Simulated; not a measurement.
# A ladder of settings on random zinc-blende (Ga, In, Al)As solid solution (64 atoms), part 2 of 2

One fixed geometry of random zinc-blende (Ga, In, Al)As solid solution (64 atoms) is solved on a ladder of settings. A setting counts as converged where the r.m.s. difference of forces stays under 1 % of the r.m.s. force.

Kohn-Sham DFT, PBE, PAW (set soft_2), plane waves.

The cell: 10 In, 32 As, 11 Ga and 11 Al. The host structure and its lattice constant were typed by rule, without a check against the phase diagram. Only the Γ point is sampled in the main run, in a cell whose shortest periodic width is 12 Å.

So far. Step 8 (Norm-conserving potentials (1143 eV)): Forces differ from the reference by 5.3 meV/Å r.m.s., 0.49 % of their size; the pressure by +0.075 GPa. It took 23 s and 10 cycles; the reference's time can't be set against it, since the two runs asked for unlike analyses. Step 9 (With scf.mixing.preconditioner = "none"): Forces differ from the reference by 0.007 meV/Å r.m.s., 6.0e-4 % of their size, well within a tolerance of 1 %.

## (12) Structure statistics

These statistics describe the geometry on which the runs were made.

Density 4.96 g/cm³, 24.1 Å³ an atom.

Pair distribution functions g(r), in bins of 0.2 Å:

```
r (Å)  total  As-As  As-Al  As-Ga  As-In  Al-Al  Al-Ga
 2.20   0.06   0.00   0.35   0.00   0.00   0.00   0.00
 2.40   3.21   0.00   5.61   6.27   7.49   0.00   0.00
 2.60   2.62   0.00   5.79   5.33   4.58   0.00   0.00
 2.80   0.24   0.00   0.47   0.70   0.23   0.00   0.00
 3.00   0.00   0.00   0.00   0.00   0.00   0.00   0.00
 3.20   0.00   0.00   0.00   0.00   0.00   0.00   0.00
 3.40   0.00   0.00   0.00   0.00   0.00   0.00   0.00
 3.60   0.00   0.00   0.00   0.00   0.00   0.00   0.00
 3.80   0.42   0.65   0.00   0.00   0.00   2.04   1.03
 4.00   3.48   7.21   0.00   0.00   0.00   9.44   5.31
 4.20   2.81   5.62   0.00   0.00   0.00   3.50   7.26
 4.40   0.22   0.32   0.00   0.09   0.10   0.00   0.79
 4.60   1.09   0.00   2.27   2.09   2.15   0.00   0.00
 4.80   3.21   0.00   6.50   6.07   6.72   0.00   0.00
 5.00   0.69   0.00   1.27   1.76   1.09   0.00   0.00
 5.20   0.00   0.00   0.00   0.00   0.00   0.00   0.00
 5.40   0.01   0.04   0.00   0.00   0.00   0.00   0.00
 5.60   0.43   0.72   0.00   0.00   0.00   1.29   0.64
 5.80   1.06   2.33   0.00   0.00   0.00   3.02   1.81
 6.00   0.34   0.34   0.33   0.24   0.16   0.57   0.29
 6.20   1.45   0.03   2.92   2.92   2.83   0.00   0.00
 6.40   1.24   0.00   2.40   2.40   2.63   0.00   0.00
 6.60   0.10   0.00   0.16   0.24   0.18   0.00   0.00
 6.80   0.26   0.49   0.00   0.00   0.00   0.43   0.54
 7.00   2.44   4.99   0.00   0.00   0.00   3.92   5.15
 7.20   1.94   3.59   0.10   0.43   0.11   2.38   3.94
 7.40   1.29   0.13   2.48   2.33   2.54   0.18   0.09
 7.60   1.27   0.00   2.58   2.51   2.54   0.00   0.00
```

Bonds by pair of elements; cutoffs follow the first minimum of g(r), held within bounds set by covalent radii, and pairs that aren't listed don't count as bonded:

```
pair A-B  cutoff (Å)  bonds  mean length (Å)  spread (Å)  shortest (Å)  B about A  A about B
   As-Al        3.08     44             2.52       0.099          2.24       1.38          4
   As-Ga        3.12     44             2.50       0.098          2.31       1.38          4
   As-In        3.23     40             2.50        0.11          2.30       1.25          4
```

How many atoms have how many bonded neighbours:

```
element  mean   4
     Al     4  11
     As     4  32
     Ga     4  11
     In     4  10
```

Bond angles, per cent of each kind in bins of 5°:

```
angle (°)  As-Ga-As  As-Al-As  As-In-As  Al-As-Ga  Ga-As-In
   95–100       1.5       1.5       0.0       0.0       4.8
  100–105      10.6      10.6      15.0      10.4      14.3
  105–110      48.5      47.0      40.0      43.8      45.2
  110–115      24.2      33.3      40.0      37.5      21.4
  115–120      15.2       7.6       5.0       8.3      11.9
  120–125       0.0       0.0       0.0       0.0       2.4
```

Bond angles (no mean is given where the spread exceeds 20°):

```
   angle  count  mean (°)  spread (°)
As-Ga-As     66       109           4
As-Al-As     66       109         3.9
As-In-As     60       109         3.9
Al-As-Ga     48       110         3.7
Ga-As-In     42       109         4.8
```

Rings of the network by King's shortest-path rule, up to 12 atoms, one path for each pair of neighbours; H, halogens, alkali and alkaline-earth atoms are left out, and the last column divides by all other atoms, bonded or not:

```
ring size (atoms)  rings  per network atom
                6    127              1.98
```

For some of the pairs, g(r) has its first main peak near 4.08 Å (As-As), 2.51 Å (As-Al), 2.50 Å (As-Ga), 2.47 Å (As-In), 4.05 Å (Al-Al) and 4.12 Å (Al-Ga). Counting bonds as in the table, all Al atoms have 4, all As atoms have 4, all Ga atoms have 4 and all In atoms have 4 bonded neighbours. The As-Ga-As angle averages 109° with a spread of 4°. All rings counted have 6 atoms.

The surroundings of As20, which bears the longest force, nearest first, numbered as they follow in the input and with coordinates relative to it.

```
atom      x      y      z  distance (Å)  bonds  Löwdin charge (e)     Fx     Fy  Fz (eV/Å)
As20   0.00   0.00   0.00          0.00      4              -0.25   1.94   1.44       3.66
In19  -1.35  -1.25  -1.38          2.30      4               0.34  -1.07  -3.12      -1.34
 In5   1.55   1.46  -1.37          2.53      4               0.36  -1.48   0.62       1.30
 Ga9  -1.46   1.46   1.52          2.56      4               0.09   1.40   0.65       0.08
Al31   1.56  -1.41   1.56          2.62      4               0.42  -0.19   0.37      -0.06
As38  -2.80   2.83   0.02          3.98      4              -0.16  -0.42   0.71       1.65
As54  -2.72  -2.92   0.18          4.00      4              -0.26  -0.74   0.73       0.30
As56  -2.80   0.07  -2.86          4.01      4              -0.21  -0.22   0.85       0.30
```

The column of bonds counts only the pairs As-Al within 3.08 Å, As-Ga within 3.12 Å, As-In within 3.23 Å; other neighbours, such as metal atoms beside each other in a compound, aren't counted, and periodic images can show an atom twice.

## (13) What came out

| Item | Value |
| --- | --- |
| free energy per atom | -4045.4457 eV/atom |
| density | 4.963 g/cm³ |
| pressure | 5.298 GPa |
| r.m.s. force component | 1.095 eV/Å |
| gap (highest filled to lowest empty level) | 0.3472 eV |
| wall time of the 8 DFT runs | 3.8 min |

Tightening the reference moves its forces by 0.021 % with a cutoff of 600 eV and 2.6 % with the k-mesh 2×2×2, so it isn't converged in k-sampling. Of the other numerical variants, scf.mixing.preconditioner = "none" (6.0e-4 %) and support functions high (0.025 %) stay within 1 % of the reference; cutoff 200 eV (11 %) lies over 1 %. Among the changes of functional, dispersion, potentials or spin set against this reference, functional BLYP moves the forces most, by 53 meV/Å r.m.s. (4.8 %). At 64 atoms the run with support functions high takes roughly 15 times the time of plane waves (whose run also made extra analyses, so the like-for-like ratio is larger), in 22 SCF cycles against 8. Differences between support functions and plane waves include what basis error the plane-wave run still has.

Filled and empty levels are parted by 0.347 eV (at Γ alone); a semilocal functional tends to put such gaps too low. Counting bonds as in the table, all Al atoms have 4, all As atoms have 4, all Ga atoms have 4 and all In atoms have 4 bonded neighbours.

What to keep in mind: The geometry was built by rule, was displaced at random and isn't relaxed at this level: its force components are 1.1 eV/Å r.m.s. The pressure of 5.3 GPa belongs to a cell and atoms that aren't relaxed at this level.

Measured cost of this study's runs, whether or not they are used above (Al11In10Ga11As32, 64 atoms), all on 8 threads of AMD EPYC 9R45 (Zen 5), shared host:

| run | level | k-mesh | cutoff | runs | wall time |
| --- | --- | --- | --- | --- | --- |
| SCF and DOS | PBE | 1×1×1 | 420 eV | 2 | 7.2 to 7.4 s each |
| SCF and DOS | BLYP | 1×1×1 | 420 eV | 1 | 7 s |
| SCF and DOS (altered settings) | PBE | 1×1×1 | 200 eV | 1 | 3.3 s |
| SCF and DOS | PBE | 2×2×2 | 420 eV | 1 | 64 s |
| SCF and DOS | PBE | 1×1×1 | 600 eV | 1 | 10 s |
| SCF and DOS | PBE, high-accuracy support functions | 1×1×1 | 420 eV | 1 | 1.8 min |
| SCF and DOS | PBE | 1×1×1 | 1142.9 eV | 1 | 23 s |

[Logs are printed without paths, hosts, clocks, repeated set-up lines and the standing remarks that a program may print on its own settings, such as how far it seeks lower states.]

[Hosts, paths, dates, database ids (printed as entryN), source tags and the programs' standing remarks are cut or masked in the printed files.]
